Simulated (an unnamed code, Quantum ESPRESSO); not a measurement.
# 1T-IrO2, 1 layer in an electric field, part 2 of 5

How does 1T-IrO2, 1 layer respond to a gate-like field without added charge?

Quantum ESPRESSO 7.5; plane-wave DFT, PBE, GBRV ultrasoft pseudopotentials; geometry and cross-check by the unnamed code with PAW datasets.

So far: Starting point; Geometry from the unnamed code.

## Step 3: SCF with pw.x: no field

The zero-field run is the reference. tefield and dipfield are on already, so that all runs share k-points and boundary.

Level of this step: plane-wave DFT, PBE, GBRV ultrasoft pseudopotentials (Quantum ESPRESSO 7.5).

Contents of f0.in:

```
&control
  prefix = 'f0'
  outdir = './out'
  pseudo_dir = './pseudo'
  calculation = 'scf'
  tprnfor = .true.
  tefield = .true.
  dipfield = .true.
/
&system
  ibrav = 0
  nat = 3
  ntyp = 2
  ecutwfc = 40
  ecutrho = 200
  occupations = 'smearing'
  smearing = 'fd'
  degauss = 0.004
  edir = 3
  emaxpos = 0.97
  eopreg = 0.04
  eamp = 0.0
/
&electrons
  conv_thr = 1e-09
  mixing_beta = 0.4
  electron_maxstep = 120
  mixing_mode = 'plain'
/
ATOMIC_SPECIES
  O   15.9990  o_pbe_v1.2.uspp.F.UPF
  Ir  192.2170  ir_pbe_v1.2.uspp.F.UPF
CELL_PARAMETERS angstrom
  3.14718160227111 0.00000000000000 -0.00000000000000
  -1.57359080113556 2.72553921788980 -0.00000000000000
  -0.00000000000000 -0.00000000000000 19.16083672240000
ATOMIC_POSITIONS crystal
  O   0.666666666667 0.333333333333 0.453417389723
  Ir  -0.000000000000 -0.000000000000 0.500000016795
  O   0.333333333333 0.666666666667 0.546582593483
K_POINTS automatic
  12 12 1 0 0 0
```

Run with:

```
> OMP_NUM_THREADS=1 mpirun -n 4 pw.x -nk 4 -in f0.in > f0.out
```

What it wrote:

```text
Program PWSCF v.7.5 starts
[citation notice left out]

     Parallel version (MPI & OpenMP), running on       4 processor cores
     Number of MPI processes:                 4
     Threads/MPI process:                     1

     MPI processes distributed on     1 nodes
[...]
Current dimensions of program PWSCF are:
     Max number of different atomic species (ntypx) = 10
     Max number of k-points (npk) =  40000
     Max angular momentum in pseudopotentials (lmaxx) =  4
     Presently no symmetry can be used with electric field

     K-points division:     npool     =       4
     Subspace diagonalization in iterative solution of the eigenvalue problem:
     a serial algorithm will be used

     G-vector sticks info
     --------------------
     sticks:   dense  smooth     PW     G-vecs:    dense   smooth      PW
     Sum         499     379    127                53149    37735    7399

     Using Slab Decomposition

     bravais-lattice index     =            0
     lattice parameter (alat)  =       5.9473  a.u.
     unit-cell volume          =    1109.1373 (a.u.)^3
     number of atoms/cell      =            3
     number of atomic types    =            2
     number of electrons       =        27.00
     number of Kohn-Sham states=           18
     kinetic-energy cutoff     =      40.0000  Ry
     charge density cutoff     =     200.0000  Ry
     scf convergence threshold =      1.0E-09
     mixing beta               =       0.4000
     number of iterations used =            8  plain     mixing
     Exchange-correlation= SLA  PW   PBE  PBE
                           (   1   4   3   4   0   0   0)

     celldm(1)=   5.947311  celldm(2)=   0.000000  celldm(3)=   0.000000
     celldm(4)=   0.000000  celldm(5)=   0.000000  celldm(6)=   0.000000

     crystal axes: (cart. coord. in units of alat)
               a(1) = (   1.000000   0.000000  -0.000000 )
               a(2) = (  -0.500000   0.866025  -0.000000 )
               a(3) = (  -0.000000  -0.000000   6.088253 )

     reciprocal axes: (cart. coord. in units 2 pi/alat)
               b(1) = (  1.000000  0.577350  0.000000 )
               b(2) = (  0.000000  1.154701  0.000000 )
               b(3) = (  0.000000  0.000000  0.164251 )

     PseudoPot. # 1 for O  read from file:
     ./pseudo/o_pbe_v1.2.uspp.F.UPF
     Pseudo is Ultrasoft + core correction, Zval =  6.0
     Generated by new atomic code, or converted to UPF format
     Using radial grid of  737 points,  5 beta functions with:
                l(1) =   0
                l(2) =   0
                l(3) =   1
                l(4) =   1
                l(5) =   2
     Q(r) pseudized with  8 coefficients,  rinner =    0.900   0.900   0.900
                                                       0.900   0.900

     PseudoPot. # 2 for Ir read from file:
     ./pseudo/ir_pbe_v1.2.uspp.F.UPF
     Pseudo is Ultrasoft + core correction, Zval = 15.0
     Generated by new atomic code, or converted to UPF format
     Using radial grid of  983 points,  7 beta functions with:
                l(1) =   0
                l(2) =   0
                l(3) =   1
                l(4) =   1
                l(5) =   1
                l(6) =   2
                l(7) =   2
     Q(r) pseudized with  8 coefficients,  rinner =    1.400   1.400   1.400
                                                       1.400   1.400

     atomic species   valence    mass     pseudopotential
     O                 6.00    15.99900     O ( 1.00)
     Ir               15.00   192.21700     Ir( 1.00)

     No symmetry found

   Cartesian axes

     site n.     atom                  positions (alat units)
         1        O      tau(   1) = (   0.5000000   0.2886751   2.7605196  )
         2        Ir     tau(   2) = (   0.0000000  -0.0000000   3.0441264  )
         3        O      tau(   3) = (  -0.0000000   0.5773503   3.3277329  )

     number of k points=    74  Fermi-Dirac smearing, width (Ry)=  0.0040
                       cart. coord. in units 2pi/alat
        k(    1) = (   0.0000000   0.0000000   0.0000000), wk =   0.0138889
        k(    2) = (   0.0000000   0.0962250   0.0000000), wk =   0.0277778
        k(    3) = (   0.0000000   0.1924501   0.0000000), wk =   0.0277778
        k(    4) = (   0.0000000   0.2886751   0.0000000), wk =   0.0277778
        k(    5) = (   0.0000000   0.3849002   0.0000000), wk =   0.0277778
        k(    6) = (   0.0000000   0.4811252   0.0000000), wk =   0.0277778
        k(    7) = (   0.0000000  -0.5773503   0.0000000), wk =   0.0138889
        k(    8) = (   0.0833333   0.0481125   0.0000000), wk =   0.0277778
        k(    9) = (   0.0833333   0.1443376   0.0000000), wk =   0.0277778
        k(   10) = (   0.0833333   0.2405626   0.0000000), wk =   0.0277778
[...]
k(   74) = (  -0.5000000  -0.8660254   0.0000000), wk =   0.0138889

     Dense  grid:    53149 G-vectors     FFT dimensions: (  27,  27, 180)

     Smooth grid:    37735 G-vectors     FFT dimensions: (  24,  24, 150)

     Initial potential from superposition of free atoms

     starting charge      26.5000, renormalised to      27.0000

     negative rho (up, down):  3.696E-01 0.000E+00

     Adding external electric field

     Computed dipole along edir(3) :
        Dipole               -0.0000 Ry au,         -0.0000 Debye
        Dipole field         -0.0000 Ry au,

        Potential amp.        0.0000 Ry
        Total length         34.7604 bohr

     Starting wfcs are   20 randomized atomic wfcs

     Self-consistent Calculation

     iteration #  1     ecut=    40.00 Ry     beta= 0.40
     Davidson diagonalization with overlap
     ethr =  1.00E-02,  avg # of iterations =  5.6

     negative rho (up, down):  3.232E-01 0.000E+00

     Adding external electric field

     Computed dipole along edir(3) :
        Dipole               -0.0000 Ry au,         -0.0001 Debye
        Dipole field         -0.0000 Ry au,

        Potential amp.        0.0000 Ry
        Total length         34.7604 bohr

     total energy              =    -245.28157619 Ry
     estimated scf accuracy    <       2.63506069 Ry

     iteration #  2     ecut=    40.00 Ry     beta= 0.40
[...]
negative rho (up, down):  3.296E-01 0.000E+00

[...]
Dipole                0.0002 Ry au,          0.0004 Debye
[...]
total energy              =    -245.95460983 Ry
     estimated scf accuracy    <       1.47814320 Ry

     iteration #  3     ecut=    40.00 Ry     beta= 0.40
[...]
negative rho (up, down):  3.221E-01 0.000E+00

[...]
Dipole               -0.0002 Ry au,         -0.0006 Debye
[...]
total energy              =    -246.20347251 Ry
     estimated scf accuracy    <       0.03638487 Ry

     iteration #  4     ecut=    40.00 Ry     beta= 0.40
[...]
negative rho (up, down):  3.143E-01 0.000E+00

[...]
Dipole                0.0013 Ry au,          0.0032 Debye
[...]
total energy              =    -246.20658598 Ry
     estimated scf accuracy    <       0.00757701 Ry

     iteration #  5     ecut=    40.00 Ry     beta= 0.40
[...]
negative rho (up, down):  3.147E-01 0.000E+00

[...]
Dipole               -0.0057 Ry au,         -0.0144 Debye
[...]
total energy              =    -246.20733657 Ry
     estimated scf accuracy    <       0.00092722 Ry

     iteration #  6     ecut=    40.00 Ry     beta= 0.40
[...]
negative rho (up, down):  3.146E-01 0.000E+00

[...]
Dipole                0.0025 Ry au,          0.0063 Debye
[...]
total energy              =    -246.20753085 Ry
     estimated scf accuracy    <       0.00048777 Ry

     iteration #  7     ecut=    40.00 Ry     beta= 0.40
[...]
negative rho (up, down):  3.144E-01 0.000E+00

[...]
Dipole                0.0000 Ry au,          0.0001 Debye
[...]
total energy              =    -246.20755143 Ry
     estimated scf accuracy    <       0.00017878 Ry

     iteration #  8     ecut=    40.00 Ry     beta= 0.40
[...]
negative rho (up, down):  3.144E-01 0.000E+00

[...]
Dipole               -0.0002 Ry au,         -0.0006 Debye
[...]
total energy              =    -246.20756851 Ry
     estimated scf accuracy    <       0.00000520 Ry

     iteration #  9     ecut=    40.00 Ry     beta= 0.40
[...]
negative rho (up, down):  3.145E-01 0.000E+00

[...]
Dipole                0.0000 Ry au,          0.0001 Debye
[...]
total energy              =    -246.20757122 Ry
     estimated scf accuracy    <       0.00000099 Ry

     iteration # 10     ecut=    40.00 Ry     beta= 0.40
[...]
negative rho (up, down):  3.146E-01 0.000E+00

[...]
Dipole                0.0000 Ry au,          0.0001 Debye
[...]
total energy              =    -246.20757135 Ry
     estimated scf accuracy    <       0.00000002 Ry

     iteration # 11     ecut=    40.00 Ry     beta= 0.40
[...]
negative rho (up, down):  3.146E-01 0.000E+00

[...]
Dipole               -0.0000 Ry au,         -0.0000 Debye
[...]
total energy              =    -246.20757136 Ry
     estimated scf accuracy    <          4.1E-09 Ry

     iteration # 12     ecut=    40.00 Ry     beta= 0.40
[...]
negative rho (up, down):  3.146E-01 0.000E+00

[...]
Dipole                0.0000 Ry au,          0.0001 Debye
[...]
End of self-consistent calculation

          k = 0.0000 0.0000 0.0000 (  4675 PWs)   bands (ev):

   -52.0770 -52.0770 -51.8568 -22.8446 -20.5267 -10.2946 -10.2946  -8.9180
    -5.4676  -5.3909  -5.3909  -4.4197  -4.4197  -1.9854   1.8862   1.8862
     2.2029   3.2644

          k = 0.0000 0.0962 0.0000 (  4669 PWs)   bands (ev):

   -52.0878 -52.0795 -51.8552 -22.7556 -20.5931 -10.2016 -10.2013  -8.8415
    -5.9917  -5.7342  -5.3988  -4.0672  -4.0561  -1.9544   1.5529   1.8001
     2.4265   3.4439

          k = 0.0000 0.1925 0.0000 (  4709 PWs)   bands (ev):

   -52.1173 -52.0862 -51.8509 -22.5082 -20.7661  -9.9503  -9.9412  -8.6633
    -6.9015  -6.2480  -5.2642  -3.6234  -3.5537  -1.9922   0.8804   1.5966
     3.0558   3.8729

          k = 0.0000 0.2887 0.0000 (  4732 PWs)   bands (ev):

   -52.1573 -52.0954 -51.8450 -22.1641 -20.9778  -9.6706  -9.5793  -8.6294
    -7.3838  -6.6398  -5.1697  -3.3140  -3.2360  -2.2708   0.2915   1.4119
     3.9505   4.4988

          k = 0.0000 0.3849 0.0000 (  4726 PWs)   bands (ev):

   -52.1970 -52.1045 -51.8390 -21.8403 -21.1315  -9.8264  -9.2331  -8.5053
    -7.1555  -6.8113  -5.2437  -3.2275  -3.1610  -2.7874   0.0418   1.3601
     4.9849   5.3071

          k = 0.0000 0.4811 0.0000 (  4726 PWs)   bands (ev):

   -52.2258 -52.1112 -51.8347 -21.6949 -21.1263 -10.2554  -9.0222  -7.9580
    -6.9056  -6.7645  -5.3830  -3.4720  -3.4253  -3.0415   0.0841   1.4132
     6.0745   6.2696

[...]
the Fermi energy is    -2.4867 ev

!    total energy              =    -246.20757138 Ry
     estimated scf accuracy    <          2.0E-10 Ry
     smearing contrib. (-TS)   =      -0.00213729 Ry
     internal energy E=F+TS    =    -246.20543408 Ry

     The total energy is F=E-TS. E is the sum of the following terms:
     one-electron contribution =   -1386.05469204 Ry
     hartree contribution      =     696.19335436 Ry
     xc contribution           =     -64.76569631 Ry
     ewald contribution        =     508.42159990 Ry
     electric field correction =       0.00000000 Ry

     convergence has been achieved in  12 iterations

     negative rho (up, down):  3.146E-01 0.000E+00

     Forces acting on atoms (cartesian axes, Ry/au):

     atom    1 type  1   force =     0.00000003    0.00000006   -0.00391949
     atom    2 type  2   force =     0.00000000   -0.00000003    0.00000347
     atom    3 type  1   force =    -0.00000003   -0.00000004    0.00391602

     Total force =     0.005541     Total SCF correction =     0.000083

[...]
=------------------------------------------------------------------------------=
   JOB DONE.
=------------------------------------------------------------------------------=
[key lines of the parts left out:]
Dipole field          0.0000 Ry au,
```

Read from the output:

| Property | Result |
| --- | --- |
| free energy | -3349.8247 eV |
| energy at zero smearing | -3349.8101 eV |
| Fermi energy | -2.487 eV |
| dipole along the normal | 2.08e-5 e·Å |

The run needed 12 iterations to bring the estimated error under 1e-09 Ry; the largest force on any atom, held or free, is 0.10 eV/Å.

## Step 4: Electrostatic potential

The vacuum level is read from the electrostatic potential (plot_num = 11), averaged over planes.

Contents of f0.pot.in:

```
&inputpp
  prefix = 'f0'
  outdir = './out'
  filplot = 'f0.pot.dat'
  plot_num = 11
/
```

Run with:

```
> OMP_NUM_THREADS=1 mpirun -n 4 pp.x -in f0.pot.in > f0.pot.out
```

Read from the output:

* work function of the upper face: 6.347 eV
* slope of the potential above: 9.73e-6 eV/Å
* upper vacuum line continued to the top atoms, over the Fermi level: 6.347 eV
* work function of the lower face: 6.347 eV
* slope of the potential below: -1.00e-5 eV/Å
* lower vacuum line continued to the bottom atoms, over the Fermi level: 6.347 eV

The vacuum is flat to 0.1 meV/Å, so its level is well defined. Inside the slab the curve depends on the local part of the pseudopotentials; only the vacuum level has a meaning of its own.

(Part 2 of 5 ends here.)

[Logs are printed without paths, hosts, clocks, repeated set-up lines and the standing remarks that a program may print on its own settings, such as how far it seeks lower states.]

[Hosts, paths, dates, database ids (printed as entryN), source tags and the programs' standing remarks are cut or masked in the printed files.]

[Maps of the electrostatic potential energy from the unnamed code leave out the sawtooth potential of an applied field or a dipole correction, so their vacuum need not be flat; planar profiles and work functions include it.]
